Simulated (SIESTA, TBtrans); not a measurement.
# Green-function transport: 1 layer of Ag in Pt(100), on the host's in-plane sites, first of a series, part 2 of 4

How does the conductance change along a series of junctions, the first being 1 layer of Ag in Pt(100), on the host's in-plane sites? The current runs along the third cell vector; the first and last atoms are layers of the leads.

SIESTA 5.4.2 and TBtrans 5.4.2; PBE, numerical atomic orbitals (SZP), PseudoDojo norm-conserving files converted to PSML; Green functions with half-infinite leads (the session's first sound run).

So far. Step 2 (Bulk run of the lead): SIESTA lists orbital radii in bohr. The longest on the lead's atoms, 6.39 bohr, is 3.38 Å, so two such orbitals overlap up to 6.77 Å; the nearest atoms of layers two apart are 10.12 Å apart. The projectors of the pseudopotentials let the Hamiltonian reach a little farther than the overlap. Step 3 (Self-consistent junction, 0 V, 14 atoms, case layers 1): This run is periodic; the leads' self-energies come in only at the next step.

### 4. Transmission at zero bias, 14 atoms, case layers 1

This step: PBE, numerical atomic orbitals (SZP), PseudoDojo norm-conserving files converted to PSML; Hamiltonian of the periodic cell between leads' self-energies (TBtrans 5.4.2).

With the Hamiltonian fixed, the transmission follows on an energy grid along the real axis; no further self-consistency is needed.

TBT.fdf reads:

```
TS.Voltage 0 eV
TBT.HS DEV.TSHS
%block TBT.k
  18 0 0 0.0
  0 18 0 0.0
  0 0 1 0.0
%endblock TBT.k
%block TBT.Contour.line
  from -1.02 eV to 1.02 eV
  delta 0.04 eV
  method mid-rule
%endblock TBT.Contour.line
TBT.T.Bulk true
TBT.DOS.Gf true
TBT.T.Eig 0
TBT.Elecs.Eta 0.0001 eV
%include DEV.fdf
```

Started as:

```bash
$ OMP_NUM_THREADS=1 mpirun -n 4 tbtrans TBT.fdf > s0.tbt0.out
```

What it wrote:

```text
[set-up: chosen lines alone; mixer, timer, moment and ruler lines and repeats of a warning are left out throughout]
                           *  WELCOME TO TBtrans  *
reinit: Reading from file TBT.fdf
reinit: System Label: DEV
tbt: Number of transport k-points = 164
tbt: Electronic temperature (reference)             =  300.0000 K
tbt: No applied bias
tbt:           >> Electrodes <<
tbt: >> Left
tbt:   Chemical shift                               =    0.000000 eV
tbt:   Electronic temperature                       =  300.000000 K
tbt:   Electrode self-energy imaginary Eta          =  0.1000E-03 eV
tbt: >> Right
tbt:   Chemical shift                               =    0.000000 eV
tbt:   Electronic temperature                       =  300.000000 K
tbt:   Electrode self-energy imaginary Eta          =  0.1000E-03 eV
ts:              >> TBtrans contour <<
 Left principal cell is perfect!
 Right principal cell is perfect!
Region (6): [A]-device
  [ 5 -- 10 ]
  [ 1 -- 4 ]
  [ 5 -- 8 ]
  [ 11 -- 14 ]
  [ 7 -- 10 ]
Region (3): [TRI] device region
tbt: [memory] sum of electrode and sparse: 3.219 MB
tbt: Estimated file size of DEV.TBT.nc: 5.911 MB
[...]
Currents (ensure entire Fermi function window):
Left -> Right, V [V] / I [A]:  0.00000     V /  0.00000     A
Left -> Right, V [V] / P [W]:  0.00000     V /  0.00000     W
```

Wall time 43 s (4 MPI ranks of Intel Xeon Platinum 8559C (Emerald Rapids), shared host); peak memory 0.19 GiB.

This step gave:

- transmission at the Fermi level: 0.7581
- open channels of the lead: 2.058
- conductance: 0.7648 G₀
- conductance per area: 7.52e14 S/m²
- thermopower: 6.724 μV/K

One spin. Transmission against energy, zero at the Fermi level:

```
energy (eV)  transmission
     -1.000         0.785
     -0.960         0.798
     -0.880         0.856
     -0.840         0.850
     -0.800         0.811
     -0.720         0.897
     -0.680         0.877
     -0.640         0.888
     -0.560         0.921
     -0.520         0.895
     -0.440         0.970
     -0.400         0.958
     -0.360          1.00
     -0.280         0.949
     -0.240         0.961
     -0.200         0.923
     -0.120         0.836
     -0.080         0.808
     -0.040         0.807
      0.000         0.758
      0.040         0.735
      0.080         0.717
      0.120         0.678
      0.200         0.654
      0.240         0.639
      0.280         0.638
      0.360         0.654
      0.400         0.645
      0.440         0.641
      0.520         0.642
      0.560         0.642
      0.640         0.643
      0.680         0.643
      0.720         0.644
      0.800         0.665
      0.840         0.670
      0.880         0.682
      0.960         0.687
      1.000         0.740
```

At the mean Fermi level; k in fractions of b1, b2. Transmission by k, the first 40 of 164 rows:

```
      k1       k2    weight        t
 -0.4444        0  0.006173    1.079
 -0.3889        0  0.006173    1.096
 -0.3333        0  0.006173    1.087
 -0.2778        0  0.006173    1.052
 -0.2222        0  0.006173   0.9382
 -0.1667        0  0.006173   0.8717
 -0.1111        0  0.006173   0.9606
-0.05556        0  0.006173    1.185
       0        0  0.003086    1.689
     0.5        0  0.003086  0.07826
 -0.4444  0.05556  0.006173  8.60e-7
 -0.3889  0.05556  0.006173   0.9803
 -0.3333  0.05556  0.006173    0.947
 -0.2778  0.05556  0.006173   0.9727
 -0.2222  0.05556  0.006173   0.8798
 -0.1667  0.05556  0.006173    0.897
 -0.1111  0.05556  0.006173   0.9685
-0.05556  0.05556  0.006173     1.05
       0  0.05556  0.006173    1.185
 0.05556  0.05556  0.006173     1.05
  0.1111  0.05556  0.006173   0.9685
  0.1667  0.05556  0.006173    0.897
  0.2222  0.05556  0.006173   0.8798
  0.2778  0.05556  0.006173   0.9727
  0.3333  0.05556  0.006173    0.947
  0.3889  0.05556  0.006173   0.9803
  0.4444  0.05556  0.006173  8.60e-7
     0.5  0.05556  0.006173    1.024
 -0.4444   0.1111  0.006173   0.3458
 -0.3889   0.1111  0.006173   0.9461
 -0.3333   0.1111  0.006173   0.9398
 -0.2778   0.1111  0.006173    1.004
 -0.2222   0.1111  0.006173   0.9807
 -0.1667   0.1111  0.006173    1.011
 -0.1111   0.1111  0.006173    1.034
-0.05556   0.1111  0.006173   0.9685
       0   0.1111  0.006173   0.9606
 0.05556   0.1111  0.006173   0.9685
  0.1111   0.1111  0.006173    1.034
  0.1667   0.1111  0.006173    1.011
```

Mulliken DOS an atom, one spin over height of the atomic layer and energy from the Fermi level.

Values in states/eV, 22 rows by 6 columns, each cell a mean:
```
0.30 0.21 0.10 0.21 0.29 0.32
0.19 0.15 0.08 0.15 0.18 0.17
0.15 0.13 0.07 0.13 0.14 0.12
0.12 0.11 0.06 0.11 0.12 0.10
0.12 0.12 0.07 0.12 0.12 0.10
0.12 0.12 0.07 0.12 0.12 0.11
0.19 0.20 0.07 0.20 0.17 0.18
0.40 0.45 0.08 0.43 0.35 0.39
0.72 0.39 0.08 0.39 0.69 1.15
0.85 0.61 0.09 0.61 0.78 0.91
1.08 0.72 0.11 0.72 0.99 1.22
1.22 0.86 0.13 0.86 1.12 1.38
1.24 0.94 0.15 0.94 1.15 1.25
1.07 0.84 0.15 0.84 1.00 0.98
0.86 0.81 0.15 0.81 0.81 0.73
0.81 0.89 0.19 0.89 0.77 0.71
0.67 0.78 0.15 0.78 0.64 0.63
0.71 0.87 0.20 0.87 0.69 0.56
0.63 0.95 0.24 0.95 0.61 0.47
0.64 0.94 0.25 0.94 0.62 0.53
0.66 0.85 0.21 0.85 0.64 0.66
0.58 0.81 0.21 0.81 0.56 0.63
```
Columns: height of the atomic layer (Å) from 8.93 to 19.1; rows upwards: energy from the Fermi level (eV) from -1 to 1.

One spin. The open channels of the lead by energy, zero at the Fermi level:

energy (eV), open channels of the lead and a bar from the least value:
```
   -1.000       2.07 #######################
   -0.960       2.06 #######################
   -0.880       2.12 ########################
   -0.840       1.97 #####################
   -0.800       1.89 ####################
   -0.720       1.91 ####################
   -0.680       1.89 ####################
   -0.640       1.97 #####################
   -0.560       2.15 ########################
   -0.520       2.15 ########################
   -0.440       2.34 ############################
   -0.400       2.31 ###########################
   -0.360       2.27 ##########################
   -0.280       2.31 ###########################
   -0.240       2.43 #############################
   -0.200       2.48 ##############################
   -0.120       2.34 ############################
   -0.080       2.31 ###########################
   -0.040       2.27 ##########################
    0.000       2.06 #######################
    0.040       1.98 #####################
    0.080       1.90 ####################
    0.120       1.66 ###############
    0.200       1.35 ##########
    0.240       1.15 #######
    0.280       1.04 #####
    0.360       1.10 ######
    0.400       0.90 ##
    0.440       0.78 
    0.520       0.78 
    0.560       0.78 
    0.640       0.78 
    0.680       0.78 
    0.720       0.78 
    0.800       0.83 #
    0.840       0.83 #
    0.880       0.85 #
    0.960       0.88 ##
    1.000       1.00 ####
```

One spin; device region. Density of states, device against energy, zero at the Fermi level; read off at these points:

energy (eV), density of states, device (states/eV) and a bar from the least value:
```
   -1.000       3.68 #################
   -0.960       3.49 ################
   -0.880       3.72 #################
   -0.840       4.29 #####################
   -0.800       4.23 ####################
   -0.720       4.63 #######################
   -0.680       3.16 ##############
   -0.640       3.55 #################
   -0.600       4.31 #####################
   -0.560       3.60 #################
   -0.520       3.52 ################
   -0.440       3.93 ###################
   -0.400       4.65 #######################
   -0.360       4.07 ###################
   -0.280       4.55 ######################
   -0.240       4.79 ########################
   -0.200       5.14 ##########################
   -0.160       5.93 ##############################
   -0.120       5.48 ###########################
   -0.080       5.57 ############################
   -0.040       5.65 ############################
    0.000       5.39 ###########################
    0.040       4.62 #######################
    0.080       4.81 ########################
    0.120       4.10 ####################
    0.200       3.13 ##############
    0.240       4.42 #####################
    0.280       1.69 ######
    0.360       3.20 ###############
    0.400       0.86 #
    0.440       0.69 
    0.520       0.65 
    0.560       0.65 
    0.640       0.64 
    0.680       0.63 
    0.720       0.64 
    0.800       0.78 #
    0.840       0.82 #
    0.880       0.94 ##
    0.960       1.04 ##
    1.000       1.97 ########
```

The conductance is 0.765 G0. By hand: With G0 = 2e²/h = 77.48 µS, G = 0.765 × 77.48 µS = 59.3 µS, a resistance of 16.9 kΩ a cell. Mott's formula S = −(π²k²T/3e) d ln T/dE has the factor 7.33 µV/K × eV at 300 K; T(−0.05 eV) = 0.8073 and T(+0.05 eV) = 0.7306 give a slope of -0.999 per eV and S ≈ 7.32 µV/K, against 6.72 from the full integral. Per area that is a resistance of 0.00133 Ω µm², or 0.844 fΩ m² once the contact resistance of the lead's 2.091 channels (thermal mean) is taken off.

### 5. Self-consistent junction, 0 V, 14 atoms, case layers 2

This step: PBE, numerical atomic orbitals (SZP), PseudoDojo norm-conserving files converted to PSML; periodic run of the junction (SIESTA 5.4.2).

System of this step: 2 layers of Ag in Pt(100), on the host's in-plane sites. The cell holds 14 atoms: 12 Pt and 2 Ag. Cell: a = 2.807 Å, b = 2.807 Å, c = 28.355 Å, α = 90.0°, β = 90.0°, γ = 90.0°. Regions: left electrode layer, 4 atoms (4 Pt); scattering region, 6 atoms (4 Pt and 2 Ag); right electrode layer, 4 atoms (4 Pt). The structure's axis is c.

Changed here: layers 2.

DEV.fdf reads:

```
SystemLabel DEV
NumberOfAtoms 14
NumberOfSpecies 2
%block ChemicalSpeciesLabel
  1 78 Pt
  2 47 Ag
%endblock ChemicalSpeciesLabel
LatticeConstant 1.0 Ang
%block LatticeVectors
  2.807214 0.000000 0.000000
  0.000000 2.807214 0.000000
  0.000000 0.000000 28.354854
%endblock LatticeVectors
AtomicCoordinatesFormat Ang
%block AtomicCoordinatesAndAtomicSpecies
  0.000000 0.000000 0.992500 1
  1.403607 1.403607 2.977500 1
  0.000000 0.000000 4.962500 1
  1.403607 1.403607 6.947500 1
  0.000000 0.000000 8.932500 1
  1.403607 1.403607 10.917500 1
  0.000000 0.000000 13.043713 2
  1.403607 1.403607 15.311140 2
  0.000000 0.000000 17.437354 1
  1.403607 1.403607 19.422354 1
  0.000000 0.000000 21.407354 1
  1.403607 1.403607 23.392354 1
  0.000000 0.000000 25.377354 1
  1.403607 1.403607 27.362354 1
%endblock AtomicCoordinatesAndAtomicSpecies
XC.Functional GGA
XC.Authors PBE
PAO.BasisSize SZP
PAO.EnergyShift 0.01 Ry
PAO.SplitNorm 0.15
Mesh.Cutoff 300 Ry
ElectronicTemperature 300 K
Spin non-polarized
MaxSCFIterations 200
SCF.MustConverge true
SCF.DM.Tolerance 0.0001
SCF.H.Tolerance 0.001 eV
SCF.Mixer.Method Pulay
SCF.Mixer.Weight 0.05
SCF.Mixer.History 10
WriteMullikenPop 1
%block kgrid.MonkhorstPack
  10 0 0 0.0
  0 10 0 0.0
  0 0 2 0.0
%endblock kgrid.MonkhorstPack
%block TS.Elecs
  Left
  Right
%endblock TS.Elecs
%block TS.Elec.Left
  HS ELEC.TSHS
  chemical-potential Left
  semi-inf-direction -A3
  electrode-position 1
  bulk true
  Eta 0.0001 eV
  Out-of-core true
  tbt.Out-of-core false
%endblock TS.Elec.Left
%block TS.Elec.Right
  HS ELEC.TSHS
  chemical-potential Right
  semi-inf-direction +A3
  electrode-position end -1
  bulk true
  Eta 0.0001 eV
  Out-of-core true
  tbt.Out-of-core false
%endblock TS.Elec.Right
%block TS.ChemPots
  Left
  Right
%endblock TS.ChemPots
%block TS.ChemPot.Left
  mu V/2
  contour.eq
    begin
      C-Left
      T-Left
    end
%endblock TS.ChemPot.Left
%block TS.Contour.C-Left
  part circle
  from -120.0 eV + V/2 to -10 kT + V/2
  points 40
  method g-legendre
%endblock TS.Contour.C-Left
%block TS.Contour.T-Left
  part tail
  from prev to inf
  points 10
  method g-fermi
%endblock TS.Contour.T-Left
%block TS.ChemPot.Right
  mu -V/2
  contour.eq
    begin
      C-Right
      T-Right
    end
%endblock TS.ChemPot.Right
%block TS.Contour.C-Right
  part circle
  from -120.0 eV - V/2 to -10 kT - V/2
  points 40
  method g-legendre
%endblock TS.Contour.C-Right
%block TS.Contour.T-Right
  part tail
  from prev to inf
  points 10
  method g-fermi
%endblock TS.Contour.T-Right
TS.Elecs.Neglect.Principal true
TS.Contours.Eq.Pole 2.5 eV
%block TS.Contours.nEq
  neq
%endblock TS.Contours.nEq
%block TS.Contour.nEq.neq
  part line
  from -|V|/2 - 5 kT to |V|/2 + 5 kT
  delta 0.02 eV
  method mid-rule
%endblock TS.Contour.nEq.neq
Diag.ParallelOverK true
SaveElectrostaticPotential true
DM.UseSaveDM true
SolutionMethod diagon
TS.HS.Save true
```

Started as:

```bash
$ OMP_NUM_THREADS=1 mpirun -n 4 siesta DEV.fdf > s1.scf0.out
```

What it wrote:

```text
[...]
initatomlists: Number of atoms, orbitals, and projectors:     14   182   420
siesta: k-grid: Number of k-points = 116
Attempting to read DM from file... Failed...
InitMesh: MESH = 30 x 30 x 300 = 270000
[...]
iscf     Eharris(eV)        E_KS(eV)     FreeEng(eV)     dDmax    Ef(eV) dHmax(eV)
[...]
scf:   31   -51061.541958   -51061.541957   -51061.586117  0.000009 -2.237827  0.004075
   scf:   32   -51061.541958   -51061.541958   -51061.586118  0.000005 -2.237849  0.004106
   scf:   33   -51061.541962   -51061.541960   -51061.586118  0.000015 -2.237858  0.002294
   scf:   34   -51061.541968   -51061.541964   -51061.586118  0.000040 -2.237948  0.000426
[...]
SCF Convergence by DM+H criterion
max |DM_out - DM_in|         :     0.0000404145
max |H_out - H_in|      (eV) :     0.0004257659
SCF cycle converged after 34 iterations
siesta:         Total =  -51061.541964
siesta:         Fermi =      -2.237948
Job completed
```

The job ended after 51 s (4 MPI ranks; peak memory 0.82 GiB).

Counted from each run's Fermi level, the end layer's on-site energies lie 0.0046 eV from those of the bulk electrode, a small step on average.

### 6. T(E) at 0 V, 14 atoms, case layers 2

This step: PBE, numerical atomic orbitals (SZP), PseudoDojo norm-conserving files converted to PSML; Hamiltonian of the periodic cell between leads' self-energies (TBtrans 5.4.2).

TBT.fdf is that of step 4.

Started as:

```bash
$ OMP_NUM_THREADS=1 mpirun -n 4 tbtrans TBT.fdf > s1.tbt0.out
```

What it wrote:

```text
[set-up: chosen lines alone; mixer, timer, moment and ruler lines and repeats of a warning are left out throughout]
                           *  WELCOME TO TBtrans  *
reinit: Reading from file TBT.fdf
reinit: System Label: DEV
tbt: Number of transport k-points = 164
tbt: Electronic temperature (reference)             =  300.0000 K
tbt: No applied bias
tbt:           >> Electrodes <<
tbt: >> Left
tbt:   Chemical shift                               =    0.000000 eV
tbt:   Electronic temperature                       =  300.000000 K
[...]
tbt:   Chemical shift                               =    0.000000 eV
tbt:   Electronic temperature                       =  300.000000 K
tbt:   Electrode self-energy imaginary Eta          =  0.1000E-03 eV
ts:              >> TBtrans contour <<
 Left principal cell is perfect!
 Right principal cell is perfect!
Region (6): [A]-device
  [ 5 -- 10 ]
  [ 1 -- 4 ]
  [ 5 -- 8 ]
  [ 11 -- 14 ]
  [ 7 -- 10 ]
Region (3): [TRI] device region
tbt: [memory] sum of electrode and sparse: 3.194 MB
tbt: Estimated file size of DEV.TBT.nc: 5.911 MB
[...]
Currents (ensure entire Fermi function window):
Left -> Right, V [V] / I [A]:  0.00000     V /  0.00000     A
Left -> Right, V [V] / P [W]:  0.00000     V /  0.00000     W
```

The job ended after 39 s (4 MPI ranks; peak memory 0.19 GiB).

One spin. The transmission by energy, zero at the Fermi level:

energy (eV), transmission and a bar from the least value:
```
   -1.000      0.418 
   -0.920      0.453 ###
   -0.880      0.478 ######
   -0.800      0.506 ########
   -0.720      0.564 ##############
   -0.640      0.522 ##########
   -0.600      0.514 #########
   -0.520      0.515 #########
   -0.440      0.545 ############
   -0.360      0.614 ##################
   -0.320      0.589 ################
   -0.240      0.570 ##############
   -0.160      0.570 ##############
   -0.120      0.560 #############
   -0.040      0.564 ##############
    0.000      0.569 ##############
    0.040      0.596 ################
    0.120      0.618 ###################
    0.160      0.623 ###################
    0.240      0.628 ###################
    0.320      0.630 ####################
    0.360      0.654 ######################
    0.440      0.654 ######################
    0.520      0.653 ######################
    0.600      0.653 ######################
    0.640      0.653 ######################
    0.720      0.653 ######################
    0.800      0.677 ########################
    0.880      0.678 ########################
    0.920      0.680 ########################
    1.000      0.743 ##############################
```

The conductance is 0.578 G0, 24 % under that of the case layers 1. Per area that is a resistance of 0.00176 Ω µm², or 1.27 fΩ m² once the contact resistance of the lead's 2.091 channels (thermal mean) is taken off.

### 7. Self-consistent junction, 0 V, 16 atoms, case layers 3

This step: PBE, numerical atomic orbitals (SZP), PseudoDojo norm-conserving files converted to PSML; periodic run of the junction (SIESTA 5.4.2).

System of this step: 3 layers of Ag in Pt(100), on the host's in-plane sites. The cell holds 16 atoms: 13 Pt and 3 Ag. Cell: a = 2.807 Å, b = 2.807 Å, c = 32.607 Å, α = 90.0°, β = 90.0°, γ = 90.0°. Regions: left electrode layer, 4 atoms (4 Pt); scattering region, 8 atoms (5 Pt and 3 Ag); right electrode layer, 4 atoms (4 Pt). The structure's axis is c.

Changed here: layers 3.

Edit DEV.fdf of step 5 so:

```diff
@@ -1,3 +1,3 @@
 SystemLabel DEV
-NumberOfAtoms 14
+NumberOfAtoms 16
 NumberOfSpecies 2
@@ -11,3 +11,3 @@
   0.000000 2.807214 0.000000
-  0.000000 0.000000 28.354854
+  0.000000 0.000000 32.607280
 %endblock LatticeVectors
@@ -23,8 +23,10 @@
   1.403607 1.403607 15.311140 2
-  0.000000 0.000000 17.437354 1
-  1.403607 1.403607 19.422354 1
-  0.000000 0.000000 21.407354 1
-  1.403607 1.403607 23.392354 1
-  0.000000 0.000000 25.377354 1
-  1.403607 1.403607 27.362354 1
+  0.000000 0.000000 17.578567 2
+  1.403607 1.403607 19.704780 1
+  0.000000 0.000000 21.689780 1
+  1.403607 1.403607 23.674780 1
+  0.000000 0.000000 25.659780 1
+  1.403607 1.403607 27.644780 1
+  0.000000 0.000000 29.629780 1
+  1.403607 1.403607 31.614780 1
 %endblock AtomicCoordinatesAndAtomicSpecies
```

Started as:

```bash
$ OMP_NUM_THREADS=1 mpirun -n 4 siesta DEV.fdf > s2.scf0.out
```

What it wrote:

```text
[...]
initatomlists: Number of atoms, orbitals, and projectors:     16   208   470
siesta: k-grid: Number of k-points = 116
Attempting to read DM from file... Failed...
InitMesh: MESH = 30 x 30 x 360 = 324000
[...]
iscf     Eharris(eV)        E_KS(eV)     FreeEng(eV)     dDmax    Ef(eV) dHmax(eV)
[...]
scf:   30   -58830.698617   -58830.698617   -58830.751360  0.000048 -2.224905  0.002753
   scf:   31   -58830.698616   -58830.698617   -58830.751360  0.000018 -2.224969  0.004408
   scf:   32   -58830.698617   -58830.698617   -58830.751360  0.000017 -2.224907  0.001876
   scf:   33   -58830.698619   -58830.698618   -58830.751360  0.000022 -2.224949  0.000735
[...]
SCF Convergence by DM+H criterion
max |DM_out - DM_in|         :     0.0000216165
max |H_out - H_in|      (eV) :     0.0007347764
SCF cycle converged after 33 iterations
siesta:         Total =  -58830.698618
siesta:         Fermi =      -2.224949
Job completed
```

It took 61 s on 4 MPI ranks; peak memory 0.86 GiB.

Counted from each run's Fermi level, the end layer's on-site energies lie 0.0030 eV from those of the bulk electrode, a small step on average.

(Continued in part 3 of 4.)

[Logs are printed without paths, hosts, clocks, repeated set-up lines and the standing remarks that a program may print on its own settings, such as how far it seeks lower states.]

[Hosts, paths, dates, database ids (printed as entryN), source tags and the programs' standing remarks are cut or masked in the printed files.]

[The hand estimate by Mott's formula is printed only where it lies within 25 % of the full integral.]
